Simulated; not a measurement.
# Simulated STM of Pt(110)-(1x2)-Li, longbridge site, part 2 of 4

What would an STM show on Pt(110)-(1x2)-Li, longbridge site at several biases?

Plane-wave DFT, PBE-D3(BJ), built-in PAW (the session's first sound run).

So far, work function, upper face (eV): step 2 (relaxing the slab) 3.74.

## 3. Band densities for the images

This step: plane-wave DFT, PBE-D3(BJ), built-in PAW; Tersoff-Hamann images.

In the Tersoff-Hamann model the current follows the density of the states between the Fermi level and the bias, at the tip's place. That density is a faint tail, so the mesh is dense, empty bands are added and converged tightly, and narrow windows give the spectrum.

Input file input.yaml:

```yaml
crystal:
  lattice:
    - [7.84, 0.0, 0.0]
    - [0.0, 2.7718585823, 0.0]
    - [0.0, 0.0, 24.3894647095]
  atoms:
    - { symbol: Pt, position: [0.0, 0.0, 0.3485111339] }
    - { symbol: Pt, position: [0.5, 0.0, 0.3485111339] }
    - { symbol: Pt, position: [0.25, 0.5, 0.4053360502] }
    - { symbol: Pt, position: [0.75, 0.5, 0.4053360502] }
    - { symbol: Pt, position: [0.005427237, 0.0, 0.4628630683] }
    - { symbol: Pt, position: [0.494572763, 0.0, 0.4628630683] }
    - { symbol: Pt, position: [0.25, 0.5, 0.5288032408] }
    - { symbol: Pt, position: [0.75, 0.5, 0.5206197723] }
    - { symbol: Pt, position: [-0.014192439, 0.0, 0.5758198954] }
    - { symbol: Pt, position: [0.514192439, 0.0, 0.5758198954] }
    - { symbol: Li, position: [0.25, 0.0, 0.6283628857] }
kpoints:
  mp_grid: { grid: [8, 22, 1] }
hamiltonian:
  xc: pbe
  dispersion: d3bj
scf:
  occupations: { method: fermi_dirac, width: 0.05 }
  convergence: { dr2_threshold: 1.0e-09 }
  n_extra_bands: 23
efield:
  axis: 3
  dipole_correction: true
  ramp_position: 0.97
  ramp_width: 0.06
output:
  band_densities:
    - { e_range: [-0.05, 0] }
    - { e_range: [-0.4, 0] }
    - { e_range: [-1.2, 0] }
    - { e_range: [0, 0.05] }
    - { e_range: [0, 0.4] }
    - { e_range: [0, 1.2] }
    - { e_range: [-2.0, -1.8] }
    - { e_range: [-1.8, -1.6] }
    - { e_range: [-1.6, -1.4] }
    - { e_range: [-1.4, -1.2] }
    - { e_range: [-1.2, -1.0] }
    - { e_range: [-1.0, -0.8] }
    - { e_range: [-0.8, -0.6] }
    - { e_range: [-0.6, -0.4] }
    - { e_range: [-0.4, -0.2] }
    - { e_range: [-0.2, 0.0] }
    - { e_range: [0.0, 0.2] }
    - { e_range: [0.2, 0.4] }
    - { e_range: [0.4, 0.6] }
    - { e_range: [0.6, 0.8] }
    - { e_range: [0.8, 1.0] }
    - { e_range: [1.0, 1.2] }
    - { e_range: [1.2, 1.4] }
    - { e_range: [1.4, 1.6] }
    - { e_range: [1.6, 1.8] }
    - { e_range: [1.8, 2.0] }
  band_residual_tolerance: 0.0001
  dos: { projected: true, e_range: [-5, 4] }
  write_potential: true
  write_density: true
  volumetric_format: npy
```

On the command line:

```console
$ dft run input.yaml --threads 4 --pin off --max-ram 6144MiB --backend cpu --events-out ev --progress --plain --runs-dir out
```

Numbers of over 12 decimals in the logs are rounded to 6 here.

What it wrote:

```text
[...]
Crystal: 11 atoms, lattice volume = 530.017 Å³
Basis set: ecut = 420 eV, 10371 PW (Γ)
Bands: 115, of which v1, the nominal top of the filled ones, is band 92 counted from 1 (91 counted from 0)
Symmetry: 4 space group operations
[...]
k-points: 60 of 176
[...]
SCF iter   1: F=—  HF=-125436.554290 eV  |F-HF|=—  |Δ(HF+E_count)|=         —  Δρ=8.33e-3  dr2=2.10e0  ethr=1.77e-3  p=0.196 e·Å  D=6.70e-2 V/Å  ΔV_dip=-1.63 eV  dr2_dipole=9.27e-2  V_vac-E_F(+/−)=3.39/5.02 eV  ⟨swp⟩=7.9  Hψ=29302  notcnv=0  defer=384
[...]
SCF iter  14: F=-125436.475767 eV  HF=-125436.475767 eV  |F-HF|=1.31e-10  |Δ(HF+E_count)|=   3.36e-9  Δρ=1.31e-7  dr2=2.08e-10  ethr=1.00e-12  p=0.192 e·Å  D=6.57e-2 V/Å  ΔV_dip=-1.60 eV  dr2_dipole=1.65e-11  V_vac-E_F(+/−)=3.75/5.36 eV  ⟨swp⟩=21.5  Hψ=29754  notcnv=0
SCF 1 converged in 14 iterations: F = -125436.475767 eV  dr2 = 2.08e-10
[...]
WARN: The output density's exchange-correlation potential varies sharply where the density is thin. Do not read a vacuum level from v_tot or v_xc, or from such a field of the output density. On a cell that repeats whose density bears no net charge and no dipole along the vacuum's axis use v_es (v_loc + v_h of the components); under efield.dipole_correction with no amplitude use v_es + v_field, which holds any externa [...]
SCF converged after 14 iterations
Free energy (F): -125436.475767 eV
[...]
Internal energy: -125436.312152 eV  (E = F + TS)
E sigma→0 (E₀):  -125436.393960 eV
Entropy (-TS):   -0.163615 eV (-14.874 meV/atom)
Fermi energy:    3.514241 eV
Dipole field:    D = 0.065669 V/Å  (p = 0.192350 e·Å, saw-weighted, corrected)
Work function:   Φ+ = 3.7541 eV   Φ− = 5.3558 eV
[...]
--- Band table (eV; the first three rows and the last of 60) ---
  k-point 0: bands = [... 88 lower, 3.0907, 3.2127, 3.3759, 3.4185, 3.4807, 3.4978, 3.5126, 3.5647, ... 19 higher]
  k-point 1: bands = [... 88 lower, 3.0980, 3.1955, 3.2286, 3.3215, 3.3537, 3.3747, 3.5898, 3.6543, ... 19 higher]
  k-point 2: bands = [... 88 lower, 2.9825, 3.0891, 3.1632, 3.2313, 3.2835, 3.3326, 3.5236, 3.7796, ... 19 higher]
  k-point 59: bands = [... 88 lower, 3.7519, 3.7701, 3.8026, 5.2695, 5.3832, 5.6573, 5.6855, 6.2782, ... 19 higher]
--- Band densities, each state counted as filled ---
  window                                       electrons  max residual (eV)  cut levels
  e_range: [-0.05, 0]                           1.022727             3.1e-6           0
  e_range: [-0.4, 0]                            8.295455             3.3e-6           0
  e_range: [-1.2, 0]                           21.511364             3.3e-6           0
  e_range: [0, 0.05]                            0.875000             8.0e-6           0
  e_range: [0, 0.4]                             5.897727             2.2e-5           0
  e_range: [0, 1.2]                             8.465909             5.0e-5           0
  e_range: [-2, -1.8]                           3.340909             2.6e-6           0
  e_range: [-1.8, -1.6]                         3.340909             2.6e-6           0
  e_range: [-1.6, -1.4]                         3.965909             2.6e-6           0
  e_range: [-1.4, -1.2]                         2.897727             2.7e-6           0
  e_range: [-1.2, -1]                           3.011364             2.5e-6           0
  e_range: [-1, -0.8]                           3.431818             2.5e-6           0
  e_range: [-0.8, -0.6]                         3.681818             2.7e-6           0
  e_range: [-0.6, -0.4]                         3.090909             2.5e-6           0
  e_range: [-0.4, -0.2]                         4.113636             2.7e-6           0
  e_range: [-0.2, 0]                            4.181818             3.3e-6           0
  e_range: [0, 0.2]                             3.806818             1.8e-5           0
  e_range: [0.2, 0.4]                           2.090909             2.2e-5           0
  e_range: [0.4, 0.6]                           0.704545             4.2e-5           0
  e_range: [0.6, 0.8]                           0.625000             5.0e-5           0
  e_range: [0.8, 1]                             0.738636             3.9e-5           0
  e_range: [1, 1.2]                             0.500000             3.7e-5           0
  e_range: [1.2, 1.4]                           0.931818             4.5e-5           0
  e_range: [1.4, 1.6]                           0.988636             4.6e-5           0
  e_range: [1.6, 1.8]                           0.579545             3.4e-5           0
  e_range: [1.8, 2]                             0.761364             4.4e-5           0
```

Run time: 3.2 min. Hardware: 4 threads of Arm Neoverse V1, shared host; peak memory 3.9 GiB.

Numbers from this step:

- energy at zero smearing: -125436.3940 eV
- work function, upper face: 3.754 eV
- work function, lower face: 5.356 eV
- dipole along the normal: 0.1923 e·Å
- decay constant at -0.05 V: 1.036 Å⁻¹
- decay constant at -0.4 V: 1.027 Å⁻¹
- decay constant at -1.2 V: 1.061 Å⁻¹
- decay constant at +0.05 V: 1.029 Å⁻¹
- decay constant at +0.4 V: 1.036 Å⁻¹
- decay constant at +1.2 V: 0.9989 Å⁻¹
- step between the vacuum levels: -1.602 eV

Tip height over the top atom over a1 and a2. Constant current at the density 4.624e-06 e/Å^3, sample bias +0.05 V.

Ten even steps from '_' (2.61 Å) to '@' (3.19 Å):
```
##%%%%@@@@@@@@@@@@@@@@@@%%##**++==--..______..::--++**
##%%%%@@@@@@@@@@@@@@@@%%%%##**++==--..______..::--==**
####%%@@@@@@@@@@@@@@@@%%%%##**++==--..______..::--==**
####%%@@@@@@@@@@@@@@@@%%%%##**++==::..______..::--==++
**##%%@@@@@@@@@@@@@@@@%%%%##**++==::..______..::--==++
**##%%@@@@@@@@@@@@@@@@%%%%##**++--::..______..::--==++
**##%%%%@@@@@@@@@@@@@@%%%%##**++--::..________::--==++
**##%%%%@@@@@@@@@@@@@@%%####**==--::..________..--==++
**##%%%%@@@@@@@@@@@@@@%%####**==--::..________..--==++
**##%%%%@@@@@@@@@@@@@@%%####**==--::..________..--==++
**##%%%%@@@@@@@@@@@@@@%%####**==--::..________..--==++
**##%%%%@@@@@@@@@@@@@@%%####**==--::..________..--==++
**##%%%%@@@@@@@@@@@@@@%%%%##**++--::..________::--==++
**##%%@@@@@@@@@@@@@@@@%%%%##**++--::..______..::--==++
**##%%@@@@@@@@@@@@@@@@%%%%##**++==::..______..::--==++
####%%@@@@@@@@@@@@@@@@%%%%##**++==::..______..::--==++
####%%@@@@@@@@@@@@@@@@%%%%##**++==--..______..::--==**
##%%%%@@@@@@@@@@@@@@@@%%%%##**++==--..______..::--==**
##%%%%@@@@@@@@@@@@@@@@@@%%##**++==--..______..::--++**
##%%%%@@@@@@@@@@@@@@@@@@%%##**++==--....____..::--++**
```
Columns: a1 from 0 to 0.963; rows upwards: a2 from 0 to 0.95.

Tip height over the top atom over a1 and a2. Constant current at the density 5.530e-07 e/Å^3, sample bias +0.4 V.

Ten even steps from '0' (4.67 Å) to '9' (5.19 Å):
```
678899999998765432100001235
678899999998765432100001235
678899999998765432100001235
678899999998765432100001235
678899999998765432100001235
678899999998765432100001235
678899999998765432100001235
678899999998765432100001235
678899999998765432100001235
678899999998765432100001235
678899999998765432100001235
678899999998765432100001235
678899999998765432100001235
678899999998765432100001235
678899999998765432100001235
678899999998765432100001235
678899999998765432100001235
678899999998765432100001235
678899999998765432100001235
678899999998765432100001235
```
Columns: a1 from 0 to 0.963; rows upwards: a2 from 0 to 0.95.

Tip height over the top atom over a1 and a2. Constant current at the density 6.580e-06 e/Å^3, sample bias -0.05 V.

Ten even steps from '_' (2.51 Å) to '@' (3.23 Å):
```
**##%%@@@@@@@@@@@@@@@@%%%%##**++==--::..____..::--==**
**##%%@@@@@@@@@@@@@@@@%%%%##**++==--::..____..::--==++
**##%%@@@@@@@@@@@@@@@@%%%%##**++==--....____..::--==++
**##%%@@@@@@@@@@@@@@@@%%%%##**++==::..______..::--==++
**##%%%%@@@@@@@@@@@@@@%%####**++==::..______..::--==++
**##%%%%@@@@@@@@@@@@@@%%####**++--::..______..::--==++
**##%%%%@@@@@@@@@@@@@@%%####**==--::..______..::--==++
**##%%%%@@@@@@@@@@@@@@%%##**++==--::..________..--==++
**##%%%%@@@@@@@@@@@@@@%%##**++==--::..________..--==++
**##%%%%@@@@@@@@@@@@@@%%##**++==--::..________..--==++
**##%%%%@@@@@@@@@@@@@@%%##**++==--::..________..--==++
**##%%%%@@@@@@@@@@@@@@%%##**++==--::..________..--==++
**##%%%%@@@@@@@@@@@@@@%%####**==--::..______..::--==++
**##%%%%@@@@@@@@@@@@@@%%####**++--::..______..::--==++
**##%%%%@@@@@@@@@@@@@@%%####**++==::..______..::--==++
**##%%@@@@@@@@@@@@@@@@%%%%##**++==::..______..::--==++
**##%%@@@@@@@@@@@@@@@@%%%%##**++==--....____..::--==++
**##%%@@@@@@@@@@@@@@@@%%%%##**++==--::..____..::--==++
**##%%@@@@@@@@@@@@@@@@%%%%##**++==--::..____..::--==**
**##%%@@@@@@@@@@@@@@@@%%%%##**++==--::..____..::--==**
```
Columns: a1 from 0 to 0.963; rows upwards: a2 from 0 to 0.95.

Tip height over the top atom over a1 and a2. Constant current at the density 1.158e-04 e/Å^3, sample bias -1.2 V.

Ten even steps from '0' (2.37 Å) to '9' (3.25 Å):
```
788999999999876543210012456
788999999999876543210012456
788999999999876543200012356
788999999999876543100012356
788999999999876543100012356
788999999998876543100012356
788999999998876543100012356
778999999998876543100012346
778999999998876543100012346
778999999998876542100012346
778999999998876543100012346
778999999998876543100012346
788999999998876543100012356
788999999998876543100012356
788999999999876543100012356
788999999999876543100012356
788999999999876543200012356
788999999999876543210012456
788999999999876543210012456
788999999999876543210012456
```
Columns: a1 from 0 to 0.963; rows upwards: a2 from 0 to 0.95.

Density over a1 and a2. Constant height 5 Å over the top atom, sample bias +0.05 V.

Ten even steps from '_' (0.49 × 1e-7 e/Å³) to '@' (1.03 × 1e-7 e/Å³):
```
==**##%%@@@@@@@@@@@@%%##**++==--::..__________....::--
==**##%%@@@@@@@@@@@@%%##**++==--::..__________....::--
==**##%%@@@@@@@@@@@@%%##**++==--::..____________..::--
==**##%%%%@@@@@@@@@@%%##**++==--::..____________..::--
==**##%%%%@@@@@@@@@@%%##**++==--::..____________..::--
==**##%%%%@@@@@@@@@@%%##**++==--::..____________..::--
==**##%%%%@@@@@@@@@@%%##**++==--::..____________..::--
==**##%%%%@@@@@@@@@@%%##**++==--::..____________..::--
==**##%%%%@@@@@@@@@@%%##**++==--::..____________..::--
==**##%%%%@@@@@@@@@@%%##**++==--::..____________..::--
==**##%%%%@@@@@@@@@@%%##**++==--::..____________..::--
==**##%%%%@@@@@@@@@@%%##**++==--::..____________..::--
==**##%%%%@@@@@@@@@@%%##**++==--::..____________..::--
==**##%%%%@@@@@@@@@@%%##**++==--::..____________..::--
==**##%%%%@@@@@@@@@@%%##**++==--::..____________..::--
==**##%%%%@@@@@@@@@@%%##**++==--::..____________..::--
==**##%%@@@@@@@@@@@@%%##**++==--::..____________..::--
==**##%%@@@@@@@@@@@@%%##**++==--::..__________....::--
==**##%%@@@@@@@@@@@@%%##**++==--::..__________....::--
==**##%%@@@@@@@@@@@@%%##**++==--::..__________....::--
```
Columns: a1 from 0 to 0.963; rows upwards: a2 from 0 to 0.95.

Local density of states 4 A over the top atom against energy, zero at the Fermi level; values in e/(Å³ eV):

```tsv
energy (eV)	mean over the cell	over Li (atom 11)	over Pt (atom 9)
-1.90	1.1e-6	1.8e-6	1.1e-6
-1.70	2.1e-6	3.5e-6	2.0e-6
-1.50	3.8e-6	5.9e-6	3.8e-6
-1.30	2.6e-6	4.1e-6	2.7e-6
-1.10	7.0e-6	9.0e-6	7.5e-6
-0.90	3.9e-6	5.1e-6	4.4e-6
-0.70	5.2e-6	9.8e-6	5.0e-6
-0.50	1.3e-5	2.7e-5	1.2e-5
-0.30	2.4e-5	4.0e-5	2.4e-5
-0.10	1.8e-5	2.7e-5	1.8e-5
-0.03	1.7e-5	2.7e-5	1.7e-5
0.03	1.2e-5	1.7e-5	1.2e-5
0.10	1.6e-5	2.5e-5	1.5e-5
0.30	7.1e-6	1.1e-5	7.1e-6
0.50	1.0e-5	1.8e-5	9.7e-6
0.70	5.1e-6	7.9e-6	5.4e-6
0.90	1.6e-5	3.2e-5	1.5e-5
1.10	1.7e-5	3.2e-5	1.5e-5
1.30	2.5e-4	5.0e-4	2.3e-4
1.50	3.0e-4	5.8e-4	2.7e-4
1.70	1.1e-4	1.9e-4	1.1e-4
1.90	2.3e-4	4.3e-4	2.1e-4
```

States from 0 to 0.4 eV. Table of planar mean of the window's density by height over the top atom:

```tsv
height over the top atom (Å)	planar mean of the window's density (e/Å³)
1.50	5.8e-4
1.75	3.7e-4
2.00	2.4e-4
2.25	1.5e-4
2.50	9.2e-5
2.75	5.7e-5
3.00	3.5e-5
3.25	2.1e-5
3.50	1.3e-5
3.75	7.6e-6
4.00	4.5e-6
4.25	2.7e-6
4.50	1.6e-6
4.75	9.4e-7
5.00	5.5e-7
5.25	3.2e-7
5.50	1.9e-7
5.75	1.1e-7
6.00	6.5e-8
6.25	3.8e-8
6.50	2.2e-8
6.75	1.3e-8
7.00	7.8e-9
7.25	4.6e-9
```

Projected DOS per atom over height of the atomic layer and energy from the Fermi level. Layers: Pt2 Pt2 Pt2 Pt2 Pt2 Li from below.

Values in states/eV, 22 rows by 6 columns, each cell a mean:
```
0.16 0.18 0.16 0.14 0.19 0.15
0.18 0.20 0.17 0.16 0.18 0.30
0.23 0.25 0.23 0.19 0.24 0.37
0.25 0.26 0.22 0.20 0.21 0.34
0.26 0.23 0.25 0.22 0.20 0.26
0.29 0.28 0.22 0.34 0.22 0.31
0.32 0.33 0.25 0.37 0.27 0.32
0.28 0.27 0.24 0.28 0.27 0.12
0.45 0.43 0.45 0.47 0.45 0.10
2.12 1.75 1.89 1.49 1.62 0.14
2.58 1.68 1.55 1.46 1.97 0.17
2.37 1.52 0.97 1.68 2.14 0.12
1.79 1.38 1.21 1.32 1.79 0.10
2.37 1.42 1.58 1.42 1.95 0.10
2.29 1.10 1.48 1.06 2.01 0.07
1.57 0.95 0.90 0.93 1.64 0.06
2.03 1.66 1.61 1.80 1.90 0.08
2.00 1.69 2.16 1.56 2.04 0.07
1.31 1.50 1.43 1.42 1.43 0.04
1.33 1.90 1.19 1.71 1.40 0.02
1.24 1.89 1.37 1.68 1.48 0.05
0.54 1.30 1.06 1.41 1.09 0.04
```
Columns: height of the atomic layer (Å) from 8.5 to 15.3 (not evenly spaced); rows upwards: energy from the Fermi level (eV) from -4.97 to 3.92.

Band density in the ca plane at fractional y = 0.000, with atoms of Pt and Li within 0.2 Å of it.

Ten steps, logarithmic in the rise over the least value, from '0' (0.000 Å⁻³) to '9' (0.066 Å⁻³), each cell a mean:
```
13577888426988863267888743100000000000000000
12356875214667641035777642100000000000000000
01234542101233311013555431100000000000000000
00112211121001111111222211000000000000000000
00000001222100112211111110000000000000000000
00000001222100112211111110000000000000000000
00112211121001111111222211000000000000000000
01234542101234311013555431100000000000000000
12456875214667641035777642100000000000000000
13577888426988873267888743100000000000000000
24688898426999984279877642100000000000000000
13578875314777873157764432100000000000000000
12456752102466542023553221100000000000000000
01233321111122211111222111100000000000000000
00111111221100011111111110000000000000000000
00011011222100011221100110000000000000000000
00111111221100011111111110000000000000000000
01233421111123211111222111100000000000000000
12456752102466542024553221100000000000000000
13578875314777873157764432100000000000000000
24688898426999984279877642100000000000000000
```
Columns run along c (16.0 Å, from fractional 0.27 to 0.93 of the cell), rows up along a (7.8 Å). Atoms in or near the plane, at fractional coordinates: Pt at (0.35, 0.00), Pt at (0.35, 0.50), Pt at (0.46, 0.01), Pt at (0.46, 0.49), Pt at (0.58, 0.99), Pt at (0.58, 0.51), Li at (0.63, 0.25).

Band density in the ca plane at fractional y = 0.000, with atoms of Pt and Li within 0.2 Å of it.

Ten steps, logarithmic in the rise over the least value, from '0' (0.00 Å⁻³) to '9' (0.48 Å⁻³), each cell a mean:
```
24688998525888873268899753100000000000000000
13467876313578642136887642100000000000000000
12345642001245310014665432100000000000000000
01122211111111111111333221000000000000000000
00111111221100011211111110000000000000000000
00111111221100011211111110000000000000000000
01122211111112111111333221000000000000000000
12345652101245310014665432100000000000000000
13567886313578642136887642100000000000000000
24688998525888873268899753100000000000000000
24799999526999984379977643110000000000000000
24678986315788763257875432110000000000000000
13457763102477531024654322100000000000000000
11234431011134311001232211100000000000000000
00112111111011111111111110000000000000000000
00111111221100011111000110000000000000000000
00112111111011111111111111000000000000000000
11234431011244311001232211100000000000000000
13457763102477531024654322100000000000000000
24678987315788763257875432110000000000000000
24799999526999984379977643110000000000000000
```
Columns run along c (16.0 Å, from fractional 0.27 to 0.93 of the cell), rows up along a (7.8 Å). Atoms in or near the plane, at fractional coordinates: Pt at (0.35, 0.00), Pt at (0.35, 0.50), Pt at (0.46, 0.01), Pt at (0.46, 0.49), Pt at (0.58, 0.99), Pt at (0.58, 0.51), Li at (0.63, 0.25).

(Part 2 of 4 ends here.)

[Logs are printed without paths, hosts, clocks, repeated set-up lines and the standing remarks that a program may print on its own settings, such as how far it seeks lower states.]

[Hosts, paths, dates, database ids (printed as entryN), source tags and the programs' standing remarks are cut or masked in the printed files.]
